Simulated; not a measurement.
# Quasiparticle gap of LuSb (honeycomb monolayer)

How far does one-shot GW move the PBE gap of LuSb (honeycomb monolayer)?

Calculated with an electronic-structure code; PBE, then G0W0 on it, plane waves, PAW.

This is a report of a sequence of runs, with most program output left out.

In doubt: one-shot GW on d or f shells is unsure (step 4), so the values of those runs are not to be relied on; masses and optical values from hybrid runs of this build are listed as unsure (in some of the runs), which bears on the screening that GW takes from such a start.

**1. The starting structure**

The cell holds 2 atoms: 1 Lu and 1 Sb. Its edges and angles: a = 5.198 Å, b = 5.198 Å, c = 28.000 Å, α = 90.0°, β = 90.0°, γ = 120.0°. Vacuum lies along c.

The start is a generated structure, not a measured one. Spin-orbit coupling is left out unless a step names it. The default PAW set here is soft_2. Its files were made with PBE. The Coulomb interaction is cut off across the vacuum.

**2. Relaxing the structure**

The structure is relaxed first.

This step: DFT, PBE, plane waves, PAW.

The input, input.yaml:

```yaml
crystal:
  lattice:
    - [5.1983743321, 0.0, 0.0]
    - [-2.5991871661, 4.50192423, 0.0]
    - [0.0, 0.0, 28.0]
  atoms:
    - { symbol: Lu, position: [0.3333333333, 0.6666666667, 0.4928571429] }
    - { symbol: Sb, position: [0.6666666667, 0.3333333333, 0.5071428571] }
  periodic: [true, true, false]
kpoints:
  mp_grid: { grid: [6, 6, 1] }
hamiltonian:
  xc: pbe
scf:
  occupations: { method: fermi_dirac, width: 0.02 }
relax:
  f_tol: 0.01
  max_steps: 100
  cell: {}
```

On the command line:

```
$ dft run input.yaml --threads 4 --pin off --max-ram 13824MiB --backend cpu --events-out ev --progress --plain --runs-dir out
```

Run time: 21 s. Hardware: 4 threads of Arm Neoverse V1, shared host; peak memory 0.84 GiB; 78 s of CPU time.

Step by step:

```
step  energy less that of the first step (eV)  largest force component (eV/Å)  volume (Å³)
   1                                   0.0000                          0.3272       655.28
   2                                  -0.1862                          0.0413       617.99
   3                                  -0.2045                          0.0070       598.88
   4                                  -0.2046                          0.0079       600.48
   5                                  -0.2047                          0.0066       600.87
   6                                  -0.2048                          0.0008       601.21
  7*                                  -0.2037                          0.0008       601.21
```

Relaxation steps marked * repeat the geometry before them on a plane-wave basis chosen anew for their cell, so energy and pressure can jump there.

The run keeps the 6 symmetry operations that it works with, so distortions that break them were not tested.

```
cell as run  before  after  change
      a (Å)   5.198  4.979  -4.2 %
      b (Å)   5.198  4.979  -4.2 %
```

The atoms that moved most (Å, along periodic axes as changes of fractional coordinates times the final cell, across vacuum about the mean position):

```
atom     dx     dy      dz  length
 Lu1  0.000  0.000   0.197   0.197
 Sb2  0.000  0.000  -0.197   0.197
```

Final coordinates:

```xyz
2
Lattice="4.9793 0.0000 0.0000 -2.4896 4.3122 0.0000 0.0000 0.0000 28.0000" Properties=species:S:1:pos:R:3
Lu    0.0000    2.8748   13.9970
Sb    2.4896    1.4374   14.0030
```

**3. Bands along the symmetry lines**

Levels along a band path and on the mesh show where this functional puts the band edges.

The cell differs from the one that the last finished run ended in (c 28.000 → 23.200 Å).

The input, input.yaml:

```yaml
crystal:
  lattice:
    - [4.9792884768, 0.0, 0.0]
    - [-2.4896442384, 4.3121903137, 0.0]
    - [0.0, 0.0, 23.2]
  atoms:
    - { symbol: Lu, position: [0.3333333333, 0.6666666667, 0.4998709383] }
    - { symbol: Sb, position: [0.6666666667, 0.3333333333, 0.5001290617] }
  periodic: [true, true, false]
kpoints:
  mp_grid: { grid: [6, 6, 1] }
  band_path:
    path:
      - [0, 0, 0]
      - [0.5, 0, 0]
      - [0.3333333333333, 0.3333333333333, 0]
      - [0, 0, 0]
    npoints: 10
hamiltonian:
  xc: pbe
scf:
  occupations: { method: fermi_dirac, width: 0.02 }
  n_extra_bands: 4
output:
  eigenvalues: true
  forces: true
  stress: true
  write_density: true
  write_potential: true
  elf: true
  volumetric_format: npy
```

Wall time 6.3 s (4 threads); peak memory 0.78 GiB; 24 s of CPU time.

Numbers from this step:

```yaml
filled_bands: 20
gap: 1.657 eV
valence_top_at: M
conduction_bottom_at: Γ
least_direct_gap: 1.756 eV
cell_height: 23.2 Å
thickness_between_outer_atoms: 0.005988 Å
ionisation_potential_top_face: 4.874 eV
electron_affinity_top_face: 3.218 eV
```

Over mesh and path the gap is 1.657 eV, from k = (0.500, 0.000, 0.000) to k = Γ. The least direct gap found is 1.756 eV, at k = Γ. The program's warnings for this run: xc potential rough in thin density.

Electronic bands along the path, in eV, zero at the top of the highest nominally filled band:

```
  point  band 17  band 18  band 19  band 20  band 21  band 22  band 23  band 24
      Γ    -5.07    -0.74    -0.74    -0.10     1.66     2.93     2.93     3.88
halfway    -5.07    -1.46    -0.42    -0.09     2.03     2.81     3.11     3.41
      M    -5.09    -2.00    -0.07     0.00     1.95     2.64     2.70     3.24
halfway    -5.09    -1.92    -0.29    -0.05     2.06     2.39     2.53     3.72
      K    -5.09    -1.83    -0.56    -0.03     2.16     2.21     2.44     3.85
halfway    -5.08    -1.56    -0.40    -0.08     2.10     2.67     3.07     3.29
      Γ    -5.07    -0.74    -0.74    -0.10     1.66     2.93     2.93     3.88
```

Electrostatic potential energy in the ca plane at fractional y = 0.333, with atoms of Sb within 0.2 Å of it. With pseudopotentials it is smooth inside the atoms' cores, unlike the true potential.

Ten even steps from '0' (-24 eV) to '9' (0 eV), each cell a mean:
```
99999999999999999999877789999999999999999999
99999999999999999998632368999999999999999999
99999999999999999997200016999999999999999999
99999999999999999985000004899999999999999999
99999999999999999985000004899999999999999999
99999999999999999996100016999999999999999999
99999999999999999998631258999999999999999999
99999999999999999999877789999999999999999999
99999999999999999999888889999999999999999999
99999999999999999998877788999999999999999999
99999999999999999998877788999999999999999999
99999999999999999998877788999999999999999999
99999999999999999999888889999999999999999999
```
Columns run along c (16.0 Å, from fractional 0.16 to 0.84 of the cell; values clipped at the 3rd and 97th percentile), rows up along a (5.0 Å). Atoms in or near the plane, at fractional coordinates: Sb at (0.50, 0.67).

ELF in the ca plane at fractional y = 0.333, with atoms of Sb within 0.2 Å of it. It is the smooth field of the valence electrons, not physical close to the nuclei.

Ten even steps from '0' (0.00) to '9' (0.72), each cell a mean:
```
00000000000000125799999999975310000000000000
00000000000001246899865689986421000000000000
00000000000001246898532357987531000000000000
00000000000001357896300036987531000000000000
00000000000001357896300036987531000000000000
00000000000001346897521247987531000000000000
00000000000001246899765679986421000000000000
00000000000000135799998899975310000000000000
00000000000000012467666667643100000000000000
00000000000000000122211122210000000000000000
00000000000000000000000000000000000000000000
00000000000000000111111111110000000000000000
00000000000000012456655566542100000000000000
```
Columns run along c (16.0 Å, from fractional 0.16 to 0.84 of the cell), rows up along a (5.0 Å). Atoms in or near the plane, at fractional coordinates: Sb at (0.50, 0.67).

**4. G0W0 on the 3×3×1 mesh**

G0W0 replaces the xc potential by a self-energy built once from the orbitals of the start. Levels are corrected in the window of bands that the input names, at points of the mesh.

This step: G0W0 on PBE, plane waves, PAW.

input.yaml, the sections that differ from step 3:

```yaml
kpoints:
  mp_grid: { grid: [3, 3, 1] }
scf:
  occupations: { method: fixed }
  convergence: { dr2_threshold: 1.0e-10 }
gw:
  n_empty_bands: 662
  ecut_chi: 70.0
  qp_bands: [v2, c2]
  qp_kpoints: band_edges
  screening: { model: contour_deformation }
# crystal, hamiltonian: as in step 3
# output: removed
```

The job ended after 2.8 min (4 threads; peak memory 6.4 GiB).

Numbers from this step:

- bands summed: 682
- plane waves in the screening matrix: 649
- q-points in the mesh: 9
- G0W0 gap over the corrected points: 3.113 eV
- k of the valence top: 0.3333, 0.3333, 0
- k of the conduction bottom: 0, 0, 0
- starting gap on the mesh: 1.688 eV
- Z at the valence top: 0.7145
- Z at the conduction bottom: 0.7319
- least direct G0W0 gap over the corrected points: 3.310 eV

Over all 3 irreducible mesh points the G0W0 gap is 3.113 eV, from k = (0.333, 0.333, 0.000) to k = Γ. The PBE gap of this run on the mesh is 1.688 eV. The two states that bound the G0W0 gap lie that far apart at the start, so the correction of the gap is 3.113 − 1.688 = +1.425 eV. The start of this run differs from the step before in mesh (6×6×1 and 3×3×1).

Labels follow the order of the start: v1 is the top filled band, c1 the lowest empty one; levels that stay degenerate share a row, the window can cut a multiplet, doubted levels are not marked in this list, bands outside the window were not corrected, and the list may be a part of the corrected levels. The levels before and after the correction (eV, zero at the valence-band top of each column):

```
           conduction bottom  valence top
Kohn-Sham               1.69         0.00
     G0W0               3.11         0.00
```

```
                        level  occupation  energy (eV)
Kohn-Sham                Γ v2           2       -0.704
Kohn-Sham                Γ v1           2       -0.073
Kohn-Sham                Γ c1           0        1.688
Kohn-Sham                Γ c2           0        2.972
Kohn-Sham  (0.333 0.333 0) v2           2       -0.525
Kohn-Sham  (0.333 0.333 0) v1           2        0.000
Kohn-Sham  (0.333 0.333 0) c1           0        2.207
Kohn-Sham  (0.333 0.333 0) c2           0        2.247
     G0W0                Γ v2           2       -0.591
     G0W0                Γ v1           2       -0.197
     G0W0                Γ c1           0        3.113
     G0W0                Γ c2           0        4.604
     G0W0  (0.333 0.333 0) v2           2       -0.595
     G0W0  (0.333 0.333 0) v1           2        0.000
     G0W0  (0.333 0.333 0) c1           0        3.842
     G0W0  (0.333 0.333 0) c2           0        3.818
```

The parts of the quasiparticle energy for the two states that bound the G0W0 gap, in eV on the run's own scale (QP = start + Σx + Σc − Vxc, with Σc at the quasiparticle energy):

```
             edge                      k  band   start       Σx      Σc      Vxc      Z      QP
      valence top  (0.333, 0.333, 0.000)    20  −4.882  −12.702   0.817  −10.998  0.715  −5.769
conduction bottom                      Γ    21  −3.194   −4.814  −3.505   −8.857  0.732  −2.655
```

**5. Spin-orbit coupling**

This run has two-component orbitals with spin-orbit coupling.

This step: DFT, PBE with spin-orbit coupling, plane waves, PAW.

input.yaml, the sections that differ from step 4:

```yaml
kpoints:
  mp_grid: { grid: [6, 6, 1] }
  band_path:
    path:
      - [0, 0, 0]
      - [0.5, 0, 0]
      - [0.3333333333333, 0.3333333333333, 0]
      - [0, 0, 0]
    npoints: 10
scf:
  occupations: { method: fixed }
  n_extra_bands: 8
magnetization:
  noncollinear: true
  spin_orbit: true
output:
  eigenvalues: true
  forces: true
  stress: true
  write_density: true
  write_potential: true
  elf: true
  volumetric_format: npy
# crystal, hamiltonian: as in step 4
# gw: removed
```

The job ended after 46 s (4 threads; peak memory 2.1 GiB; 3 min of CPU time).

Numbers from this step:

| Item | Value |
| --- | --- |
| filled bands | 40 |
| gap | 1.582 eV |
| valence top at | k = (0.483, 0.033, 0.000) |
| conduction bottom at | Γ |
| least direct gap | 1.744 eV |
| cell height | 23.2 Å |
| thickness between outer atoms | 0.005988 Å |
| ionisation potential (top face) | 4.803 eV |
| electron affinity (top face) | 3.221 eV |

Over mesh and path the gap is 1.582 eV, from k = (0.483, 0.033, 0.000) to k = Γ. The least direct gap found is 1.744 eV, at k = Γ. On the 6×6×1 mesh alone the same run gives 1.591 eV, so that mesh misses an edge of PBE+SOC: 1.591 − 1.582 = +0.009 eV. PBE+SOC against PBE: 1.582 − 1.657 = −0.075 eV. Mesh, set of files and cutoff are the same, but the valence top lies at another k point, so this need not be the shift of one pair of states. The program's warnings for this run: xc potential rough in thin density.

**6. Side by side**

Each gap is the least one over the points named; times are wall times on shared hosts, not benchmarks. A G0W0 time includes the run's own self-consistent start. Rows marked * are further runs, not shown as steps, whose inputs differ from the G0W0 step on the same start in the columns given; solver thresholds can differ too. Symmetry makes (0.500, 0.000, 0.000) and (0.000, -0.500, 0.000) one point.

```
    level   mesh       files, cutoff  bands summed, screening                         points  gap (eV)             valence top  conduction bottom  least direct gap (eV)     time
      PBE  6×6×1  soft_2 PAW, 420 eV                        -                  mesh and path     1.657   (0.500, 0.000, 0.000)                  Γ                  1.756    6.3 s
  PBE+SOC  6×6×1  soft_2 PAW, 420 eV                        -                  mesh and path     1.582   (0.483, 0.033, 0.000)                  Γ                  1.744     46 s
G0W0@PBE*  3×3×1  soft_2 PAW, 420 eV               128, 21 eV  all 3 irreducible mesh points     2.876   (0.000, 0.333, 0.000)                  Γ                  3.157     10 s
G0W0@PBE*  3×3×1  soft_2 PAW, 420 eV               327, 42 eV  all 3 irreducible mesh points     3.025   (0.333, 0.333, 0.000)                  Γ                  3.250     45 s
 G0W0@PBE  3×3×1  soft_2 PAW, 420 eV               682, 70 eV  all 3 irreducible mesh points     3.113   (0.333, 0.333, 0.000)                  Γ                  3.310  2.8 min
G0W0@PBE*  3×3×1  soft_2 PAW, 420 eV             1237, 105 eV  all 3 irreducible mesh points     3.148   (0.333, 0.333, 0.000)                  Γ                  3.330   10 min
G0W0@PBE*  6×6×1  soft_2 PAW, 420 eV               327, 42 eV  all 7 irreducible mesh points     2.861  (0.000, -0.500, 0.000)                  Γ                  3.219  2.7 min
```

**7. Outcome**

- PBE gap over mesh and path: 1.657 eV, from k = (0.500, 0.000, 0.000) to k = Γ
- G0W0@PBE gap over all 3 irreducible mesh points: 3.113 eV, from k = (0.333, 0.333, 0.000) to k = Γ
- PBE+SOC gap over mesh and path: 1.582 eV
- GW settings: 3×3×1 mesh, 662 empty bands, screening to 70 eV
- known limits: finite bands, screening cutoff and k mesh; no spin-orbit coupling in G0W0; screening cutoff under 40 eV in some runs

**Reading.** Over all 3 irreducible mesh points the G0W0 gap is 3.113 eV, from k = (0.333, 0.333, 0.000) to k = Γ. The PBE gap of this run on the mesh is 1.688 eV. The two states that bound the G0W0 gap lie that far apart at the start, so the correction of the gap is 3.113 − 1.688 = +1.425 eV. The valence state moves by −5.769 − (−4.882) = −0.887 eV and the conduction state by −2.655 − (−3.194) = +0.539 eV, on the run's own scale; how far single levels stand from their limit in bands is not shown. Over mesh and path, PBE puts the valence top at k = (0.500, 0.000, 0.000), where no G0W0 correction was computed. The G0W0 gap over the whole zone is therefore not known from this run; at its settings it can only be equal to or under the 3.113 eV found, and no correction is carried over from another point. For the start itself the gap is 1.657 eV over mesh and path and 1.688 eV on the mesh of the G0W0 run, in runs that differ in mesh (6×6×1 and 3×3×1). From 128 bands and 21 eV to 1237 bands and 105 eV the gap moves by 3.148 − 2.876 = +0.272 eV (rung by rung 2.876, 3.025, 3.113, 3.148 eV); bands and screening cutoff rise together, so their parts are not told apart. The states that bound the gap change along the series, so no limit is drawn and it is not known. With the 6×6×1 mesh in place of the 3×3×1 mesh and all else as in the G0W0@PBE row with 327 bands, the gap differs by 2.861 − 3.025 = −0.164 eV, and that of the start by 1.657 − 1.688 = −0.031 eV; an edge lies at another k point, so this need not be the shift of one pair of states. G0W0 on other starts in this series, not shown as steps and not all at these settings: 3.484 eV on HSE06 (3×3×1, soft_2 PAW, 327 bands, 42 eV). PBE+SOC against PBE: 1.582 − 1.657 = −0.075 eV. Mesh, set of files and cutoff are the same, but the valence top lies at another k point, so this need not be the shift of one pair of states. What spin-orbit coupling does to the G0W0 levels was not computed, so no sum with the G0W0 gap is formed. The G0W0 runs are scalar-relativistic. The cell holds Lu; where the f levels lie against the gap was not analysed here. G0W0 is shown with one set of atomic data (soft_2 PAW), so the error from the files is not known here. A screening cutoff under 40 eV is crude: G0W0@PBE with 128 bands at 21 eV.

[Paths, hosts, dates, memory and timing lines, banners, echoed tables and standing remarks are left out of the program output.]

[Logs are printed without paths, hosts, clocks, repeated set-up lines and the standing remarks that a program may print on its own settings, such as how far it seeks lower states.]

[Runs of the session that timed out or met a known fault of the program may be left out.]

[Cells called generated may have been cut or substituted from an entry of the Crystallography Open Database or the Materials Project.]

[Hosts, paths, dates, database ids (printed as entryN), source tags and the programs' standing remarks are cut or masked in the printed files.]
